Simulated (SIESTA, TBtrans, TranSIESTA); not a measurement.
# Green-function transport: K chain with one Li atom in line

Aim: the current through K chain with one Li atom in line as the bias grows, with the potential solved under bias. The current runs along the third cell vector; the first and last atoms are layers of the leads.

Program: SIESTA 5.4.2, TranSIESTA 5.4.2 and TBtrans 5.4.2. Level of theory: PBE, numerical atomic orbitals (SZP), PseudoDojo norm-conserving files converted to PSML; Green functions with half-infinite leads, in the first sound run; inputs show where later runs differ. Results are calculated unless marked as measured.

## (1) Set-up

The cell holds 9 atoms: 8 K and 1 Li. Cell: a = 9.000 Å, b = 9.000 Å, c = 35.721 Å, α = 90.0°, β = 90.0°, γ = 90.0°. Regions: left electrode layer, 2 atoms (2 K); scattering region, 5 atoms (4 K and 1 Li); right electrode layer, 2 atoms (2 K). Vacuum lies along a and b. The structure's axis is c.

As a file:

```xyz
9
Lattice="9.0000 0.0000 0.0000 0.0000 9.0000 0.0000 0.0000 0.0000 35.7212" Properties=species:S:1:pos:R:3
K     4.5000    4.5000    2.0500
K     4.5000    4.5000    6.1500
K     4.5000    4.5000   10.2500
K     4.5000    4.5000   14.3500
Li    4.5000    4.5000   17.8606
K     4.5000    4.5000   21.3712
K     4.5000    4.5000   25.4712
K     4.5000    4.5000   29.5712
K     4.5000    4.5000   33.6712
```

## (2) One principal layer of the lead

First the electrode alone: a periodic run of one principal layer, saved for the self-energies. Its Fermi level is the reference for all that follows.

Contents of ELEC.fdf:

```
SystemLabel ELEC
NumberOfAtoms 2
NumberOfSpecies 2
%block ChemicalSpeciesLabel
  1 19 K
  2 3 Li
%endblock ChemicalSpeciesLabel
LatticeConstant 1.0 Ang
%block LatticeVectors
  9.000000 0.000000 0.000000
  0.000000 9.000000 0.000000
  0.000000 0.000000 8.200000
%endblock LatticeVectors
AtomicCoordinatesFormat Ang
%block AtomicCoordinatesAndAtomicSpecies
  4.500000 4.500000 2.050000 1
  4.500000 4.500000 6.150000 1
%endblock AtomicCoordinatesAndAtomicSpecies
XC.Functional GGA
XC.Authors PBE
PAO.BasisSize SZP
PAO.EnergyShift 0.01 Ry
PAO.SplitNorm 0.15
Mesh.Cutoff 300 Ry
ElectronicTemperature 300 K
Spin non-polarized
MaxSCFIterations 200
SCF.MustConverge true
SCF.DM.Tolerance 0.0001
SCF.H.Tolerance 0.001 eV
SCF.Mixer.Method Pulay
SCF.Mixer.Weight 0.1
SCF.Mixer.History 10
WriteMullikenPop 1
PAO.Polarization.NonPerturbative true
%block kgrid.MonkhorstPack
  1 0 0 0.0
  0 1 0 0.0
  0 0 38 0.0
%endblock kgrid.MonkhorstPack
Diag.ParallelOverK true
TS.HS.Save true
TS.DE.Save true
```

Launch:

```console
$ OMP_NUM_THREADS=1 mpirun -n 4 siesta ELEC.fdf > main.lead.out
```

The program printed:

```text
[set-up: chosen lines alone; mixer, timer, moment and ruler lines and repeats of a warning are left out throughout]
                           *  WELCOME TO SIESTA  *
reinit: Reading from file ELEC.fdf
reinit: System Label: ELEC
Semicore shell(s) with  8 electrons included in the valence for K
Semicore shell(s) with  2 electrons included in the valence for Li
%block PAO.Basis                 # Define Basis set
# WARNING: This information might be incomplete!
K                     4                    # Species label, number of l-shells
 n=3   0   1                         # n, l, Nzeta
   3.476
   1.000
 n=4   0   1                         # n, l, Nzeta
  10.012
   1.000
 n=3   1   1                         # n, l, Nzeta
   4.065
   1.000
 n=4   1   1                         # n, l, Nzeta
  10.012
   1.000
Li                    3                    # Species label, number of l-shells
 n=1   0   1                         # n, l, Nzeta
   2.447
   1.000
 n=2   0   1                         # n, l, Nzeta
   8.986
   1.000
 n=2   1   1                         # n, l, Nzeta
   8.986
   1.000
%endblock PAO.Basis
siesta: System type = bulk
initatomlists: Number of atoms, orbitals, and projectors:      2    16    36
redata: Spin configuration                          = none
redata: Mesh Cutoff                                 =   300.0000 Ry
redata: Max. number of SCF Iter                     =      200
Total number of electrons:    18.000000
siesta: k-grid: Number of k-points = 20
Attempting to read DM from file... Failed...
InitMesh: MESH = 96 x 96 x 90 = 829440
InitMesh: Mesh cutoff (required, used) =   300.000   314.456 Ry
[...]
iscf     Eharris(eV)        E_KS(eV)     FreeEng(eV)     dDmax    Ef(eV) dHmax(eV)
   scf:    1    -1634.048804    -1632.948232    -1632.951698  0.676532 -2.141539  1.389203
   scf:    2    -1632.962066    -1632.955185    -1632.958654  0.006419 -2.155697  1.220035
   scf:    3    -1632.997914    -1632.978139    -1632.981635  0.044140 -2.255531  0.018345
   scf:    4    -1632.978088    -1632.978124    -1632.981622  0.004018 -2.257580  0.078145
   scf:    5    -1632.978250    -1632.978192    -1632.981689  0.002275 -2.245802  0.000600
   scf:    6    -1632.978192    -1632.978192    -1632.981689  0.000009 -2.245827  0.000647
SCF Convergence by DM+H criterion
max |DM_out - DM_in|         :     0.0000093495
max |H_out - H_in|      (eV) :     0.0006471918
SCF cycle converged after 6 iterations
[...]
siesta: E_KS(eV) =            -1632.9782
[...]
Max    0.000000    constrained
[...]
siesta: Final energy (eV):
siesta:  Band Struct. =    -359.267294
siesta:       Kinetic =     560.583942
siesta:       Hartree =     900.386861
siesta:         Edftu =       0.000000
siesta:       Eso     =       0.000000
siesta:    Ext. field =       0.000000
siesta:         Exch. =    -322.522187
siesta:         Corr. =     -23.271347
siesta:     Bulk bias =       0.000000
siesta:   Exch.-corr. =    -345.793534
siesta:  Ion-electron =   -2402.150161
siesta:       Ion-ion =    -346.005300
siesta:       Ekinion =       0.000000
siesta: D3 dispersion =       0.000000
siesta:         Total =   -1632.978192
siesta:         Fermi =      -2.245827
[...]
WARNING: BASIS_ENTHALPY and BASIS_HARRIS_ENTHALPY files are deprecated. They will be removed in future releases.
[...]
Mulliken Atomic Populations:
Atom #   charge [q] valence [e]  Species
     1     0.000000    9.000000  K
     2    -0.000000    9.000000  K
--------------------
 Total     0.000000
[...]
Job completed
Job completed
```

Wall time 2.9 s (4 MPI ranks of Arm Neoverse V2, shared host); peak memory 0.8 GiB.

Numbers from this step:

| Quantity | Value |
| --- | --- |
| free energy | -1632.9817 eV |
| Fermi energy | -2.246 eV |
| orbitals | 16 |
| largest coupling past the next principal layer | 0 eV |

SIESTA lists orbital radii in bohr. The longest on the lead's atoms, 10.01 bohr, is 5.30 Å, so two such orbitals overlap up to 10.60 Å; the nearest atoms of layers two apart are 12.30 Å apart. The projectors of the pseudopotentials let the Hamiltonian reach a little farther than the overlap.

The open system couples each principal layer to its neighbours alone. The stored Hamiltonian has no element past the next layer.

## (3) Self-consistent junction, 0 V

This step: PBE, numerical atomic orbitals (SZP), PseudoDojo norm-conserving files converted to PSML; open system by non-equilibrium Green functions (TranSIESTA 5.4.2).

The scattering region is made self-consistent with the leads attached; the density comes from a contour in the complex plane, and the charge is free to flow in or out.

Contents of DEV.fdf:

```
SystemLabel DEV
NumberOfAtoms 9
NumberOfSpecies 2
%block ChemicalSpeciesLabel
  1 19 K
  2 3 Li
%endblock ChemicalSpeciesLabel
LatticeConstant 1.0 Ang
%block LatticeVectors
  9.000000 0.000000 0.000000
  0.000000 9.000000 0.000000
  0.000000 0.000000 35.721200
%endblock LatticeVectors
AtomicCoordinatesFormat Ang
%block AtomicCoordinatesAndAtomicSpecies
  4.500000 4.500000 2.050000 1
  4.500000 4.500000 6.150000 1
  4.500000 4.500000 10.250000 1
  4.500000 4.500000 14.350000 1
  4.500000 4.500000 17.860600 2
  4.500000 4.500000 21.371200 1
  4.500000 4.500000 25.471200 1
  4.500000 4.500000 29.571200 1
  4.500000 4.500000 33.671200 1
%endblock AtomicCoordinatesAndAtomicSpecies
XC.Functional GGA
XC.Authors PBE
PAO.BasisSize SZP
PAO.EnergyShift 0.01 Ry
PAO.SplitNorm 0.15
Mesh.Cutoff 300 Ry
ElectronicTemperature 300 K
Spin non-polarized
MaxSCFIterations 200
SCF.MustConverge true
SCF.DM.Tolerance 0.002
SCF.H.Tolerance 0.03 eV
TS.SCF.DM.Tolerance 0.0001
TS.SCF.H.Tolerance 2.205e-04 Ry
SCF.Mixer.Method Pulay
SCF.Mixer.Weight 0.1
SCF.Mixer.History 10
WriteMullikenPop 1
PAO.Polarization.NonPerturbative true
%block kgrid.MonkhorstPack
  1 0 0 0.0
  0 1 0 0.0
  0 0 5 0.0
%endblock kgrid.MonkhorstPack
%block TS.Elecs
  Left
  Right
%endblock TS.Elecs
%block TS.Elec.Left
  HS ELEC.TSHS
  DM-init bulk
  chemical-potential Left
  semi-inf-direction -A3
  electrode-position 1
  bulk true
  Eta 0.0001 eV
  Out-of-core true
  tbt.Out-of-core false
%endblock TS.Elec.Left
%block TS.Elec.Right
  HS ELEC.TSHS
  DM-init bulk
  chemical-potential Right
  semi-inf-direction +A3
  electrode-position end -1
  bulk true
  Eta 0.0001 eV
  Out-of-core true
  tbt.Out-of-core false
%endblock TS.Elec.Right
%block TS.ChemPots
  Left
  Right
%endblock TS.ChemPots
%block TS.ChemPot.Left
  mu V/2
  contour.eq
    begin
      C-Left
      T-Left
    end
%endblock TS.ChemPot.Left
%block TS.Contour.C-Left
  part circle
  from -70.0 eV + V/2 to -10 kT + V/2
  points 40
  method g-legendre
%endblock TS.Contour.C-Left
%block TS.Contour.T-Left
  part tail
  from prev to inf
  points 10
  method g-fermi
%endblock TS.Contour.T-Left
%block TS.ChemPot.Right
  mu -V/2
  contour.eq
    begin
      C-Right
      T-Right
    end
%endblock TS.ChemPot.Right
%block TS.Contour.C-Right
  part circle
  from -70.0 eV - V/2 to -10 kT - V/2
  points 40
  method g-legendre
%endblock TS.Contour.C-Right
%block TS.Contour.T-Right
  part tail
  from prev to inf
  points 10
  method g-fermi
%endblock TS.Contour.T-Right
TS.Elecs.Neglect.Principal true
TS.Contours.Eq.Pole 2.5 eV
%block TS.Contours.nEq
  neq
%endblock TS.Contours.nEq
%block TS.Contour.nEq.neq
  part line
  from -|V|/2 - 5 kT to |V|/2 + 5 kT
  delta 0.02 eV
  method mid-rule
%endblock TS.Contour.nEq.neq
SaveElectrostaticPotential true
DM.UseSaveDM true
SolutionMethod transiesta
TS.Voltage 0 eV
TS.SCF.dQ.Converge false
TS.Contours.nEq.Eta 0.005 eV
```

Launch:

```console
$ OMP_NUM_THREADS=1 mpirun -n 4 siesta DEV.fdf > main.scf0.out
```

The program printed:

```text
[set-up: chosen lines alone; mixer, timer, moment and ruler lines and repeats of a warning are left out throughout]
                           *  WELCOME TO SIESTA  *
reinit: Reading from file DEV.fdf
reinit: System Label: DEV
Semicore shell(s) with  8 electrons included in the valence for K
Semicore shell(s) with  2 electrons included in the valence for Li
# WARNING: This information might be incomplete!
siesta: System type = bulk
initatomlists: Number of atoms, orbitals, and projectors:      9    69   152
redata: Spin configuration                          = none
redata: Mesh Cutoff                                 =   300.0000 Ry
redata: Max. number of SCF Iter                     =      200
Total number of electrons:    75.000000
siesta: k-grid: Number of k-points = 3
ts: Voltage                                         =    0.0000 Volts
ts: Electronic temperature                          =  300.000000 K
ts: Solution method                                 =    BTD
ts:           >> Electrodes <<
ts: >> Left
ts:   Semi-infinite direction for electrode         = negative wrt. E3
ts:   Chemical shift                                =    0.000000 eV
ts:   Electronic temperature                        =  300.000000 K
ts:   Bulk H, S in electrode region                 =    T
ts: >> Right
ts:   Semi-infinite direction for electrode         = positive wrt. E3
ts:   Chemical shift                                =    0.000000 eV
ts:   Electronic temperature                        =  300.000000 K
ts:   Bulk H, S in electrode region                 =    T
ts:            >> Residual contour <<
ts:    Number of poles                              =   16
ts:          >> Equilibrium contour <<
 Left principal cell is perfect!
 Right principal cell is perfect!
Attempting to read DM, EDM from TSDE file... Failed...
Attempting to read DM from file... Failed...
transiesta: Initialization run using siesta
InitMesh: MESH = 96 x 96 x 384 = 3538944
InitMesh: Mesh cutoff (required, used) =   300.000   314.456 Ry
[...]
iscf     Eharris(eV)        E_KS(eV)     FreeEng(eV)     dDmax    Ef(eV) dHmax(eV)
   scf:    1    -6726.325617    -6724.965256    -6724.981369  1.021599 -2.242204  8.534258
   scf:    2    -6724.285369    -6725.903360    -6725.921311  0.162161 -2.018596  5.379291
   scf:    3    -6726.557128    -6726.354000    -6726.371045  0.055902 -2.136670  2.372516
   scf:    4    -6726.568142    -6726.509466    -6726.526210  0.124577 -2.256265  0.796440
   scf:    5    -6726.458795    -6726.509587    -6726.525682  0.116602 -2.288441  1.507413
   scf:    6    -6726.535420    -6726.523142    -6726.539238  0.007666 -2.292419  1.241895
   scf:    7    -6726.566291    -6726.553339    -6726.569412  0.033922 -2.326642  0.215535
   scf:    8    -6726.552824    -6726.553782    -6726.569862  0.010281 -2.330073  0.117819
   scf:    9    -6726.548517    -6726.552568    -6726.568718  0.009812 -2.319839  0.302440
   scf:   10    -6726.549237    -6726.551038    -6726.567183  0.003352 -2.321460  0.411443
   scf:   11    -6726.553862    -6726.554129    -6726.570296  0.015305 -2.325763  0.045052
   scf:   12    -6726.554167    -6726.554149    -6726.570311  0.000723 -2.325880  0.035127
   scf:   13    -6726.554174    -6726.554172    -6726.570334  0.001145 -2.325368  0.000630
SCF Convergence by DM+H criterion
max |DM_out - DM_in|         :     0.0011454166
max |H_out - H_in|      (eV) :     0.0006300075
SCF cycle converged after 13 iterations
[...]
*  WELCOME TO TRANSIESTA  *
[...]
transiesta: Initializing bulk DM in electrodes.
[...]
transiesta: Charge distribution, target =     75.00000
Total charge                  [Q]  :     75.01953
Device                        [D]  :     38.76820
Left                          [E1] :    17.73818
Left                 / device [C1] :     0.25657
Right                         [E2] :    17.73818
Right                / device [C2] :     0.25657
Other                         [O]  :      0.26182
Excess charge                [dQ]  :  1.95271E-02
ts-q:         D        E1        C1        E2        C2         dQ
ts-q:    38.753    17.738     0.257    17.738     0.257  0.470E-02
[...]
iscf     Eharris(eV)        E_KS(eV)     FreeEng(eV)     dDmax    Ef(eV) dHmax(eV)
ts-scf:    1    -8309.516690    -8309.535880    -8309.535880  0.008081 -2.325368  0.103300
ts-q:    38.776    17.738     0.255    17.738     0.255  0.245E-01
ts-scf:    2    -8309.607931    -8309.572727    -8309.572727  0.004571 -2.325368  0.091049
ts-q:    38.762    17.738     0.255    17.738     0.255  0.912E-02
ts-scf:    3    -8309.480248    -8309.526473    -8309.526473  0.002488 -2.325368  0.023444
ts-q:    38.756    17.738     0.254    17.738     0.254  0.164E-02
ts-scf:    4    -8309.468867    -8309.497674    -8309.497674  0.001847 -2.325368  0.011157
ts-q:    38.756    17.738     0.254    17.738     0.254  0.127E-02
ts-scf:    5    -8309.490326    -8309.494002    -8309.494002  0.001087 -2.325368  0.001822
ts-q:    38.756    17.738     0.254    17.738     0.254  0.989E-03
ts-scf:    6    -8309.494295    -8309.494148    -8309.494148  0.000268 -2.325368  0.002557
ts-q:    38.759    17.738     0.254    17.738     0.254  0.566E-02
ts-scf:    7    -8309.524588    -8309.509391    -8309.509391  0.001175 -2.325368  0.013328
ts-q:    38.756    17.738     0.254    17.738     0.254  0.156E-02
ts-scf:    8    -8309.481306    -8309.495347    -8309.495347  0.000967 -2.325368  0.000205
ts-q:    38.756    17.738     0.254    17.738     0.254  0.155E-02
ts-scf:    9    -8309.495293    -8309.495320    -8309.495320  0.000003 -2.325368  0.000250
SCF Convergence by DM+H criterion
max |DM_out - DM_in|         :     0.0000029748
max |H_out - H_in|      (eV) :     0.0002497605
     Q(TS) - Q(dev)          :     0.0015523574
SCF cycle converged after 9 iterations
[...]
siesta: E_KS(eV) =            -6726.5267
[...]
Max    0.030699    constrained
[...]
Max    0.030699    constrained
[...]
transiesta: Charge distribution, target =     75.00000
Total charge                  [Q]  :     75.00155
Device                        [D]  :     38.75601
Left                          [E1] :    17.73818
Left                 / device [C1] :     0.25368
Right                         [E2] :    17.73818
Right                / device [C2] :     0.25368
Other                         [O]  :      0.26182
Excess charge                [dQ]  :  1.55236E-03
[...]
siesta: Final energy (eV):
siesta:  Band Struct. =   -1545.964009
siesta:       Kinetic =    2383.834158
siesta:       Hartree =    3720.934386
siesta:         Edftu =       0.000000
siesta:       Eso     =       0.000000
siesta:    Ext. field =       0.000000
siesta:         Exch. =   -1332.114993
siesta:         Corr. =     -95.216083
siesta:     Bulk bias =       0.000000
siesta:   Exch.-corr. =   -1427.331077
siesta:  Ion-electron =  -10041.023574
siesta:       Ion-ion =   -1362.940554
siesta:       Ekinion =       0.000000
siesta: D3 dispersion =       0.000000
siesta:         Total =   -6726.526661
ts:         E-dN  =       0.000000
ts:     Band Stru =    -824.116213
ts:       Kinetic =    1262.760613
ts:      Ion-elec =  -10502.918688
ts:         Total =   -8309.495320
siesta:         Fermi =      -2.325368
[...]
WARNING: BASIS_ENTHALPY and BASIS_HARRIS_ENTHALPY files are deprecated. They will be removed in future releases.
[...]
Mulliken Atomic Populations:
Atom #   charge [q] valence [e]  Species
     1     0.000165    8.999835  K
     2     0.003904    8.996096  K
     3    -0.007541    9.007541  K
     4     0.077026    8.922974  K
     5    -0.148661    3.148661  Li
     6     0.077026    8.922974  K
     7    -0.007541    9.007541  K
     8     0.003904    8.996096  K
     9     0.000165    8.999835  K
--------------------
 Total    -0.001552
dhscf: Vacuum level (max, mean) =    0.320072    0.017151 eV
[...]
Job completed
Job completed
```

Run time: 24 s. Hardware: 4 MPI ranks; peak memory 1.2 GiB.

Numbers from this step:

```
orbitals                         : 69
excess charge of the open region : 0.00155 e
```

The open region is not held to a fixed charge; it ends 0.0015 electron over neutrality, which is small.

(Part 1 of 5 ends here.)

[Logs are printed without paths, hosts, clocks, repeated set-up lines and the standing remarks that a program may print on its own settings, such as how far it seeks lower states.]

[Hosts, paths, dates, database ids (printed as entryN), source tags and the programs' standing remarks are cut or masked in the printed files.]

[The hand estimate by Mott's formula is printed only where it lies within 25 % of the full integral.]
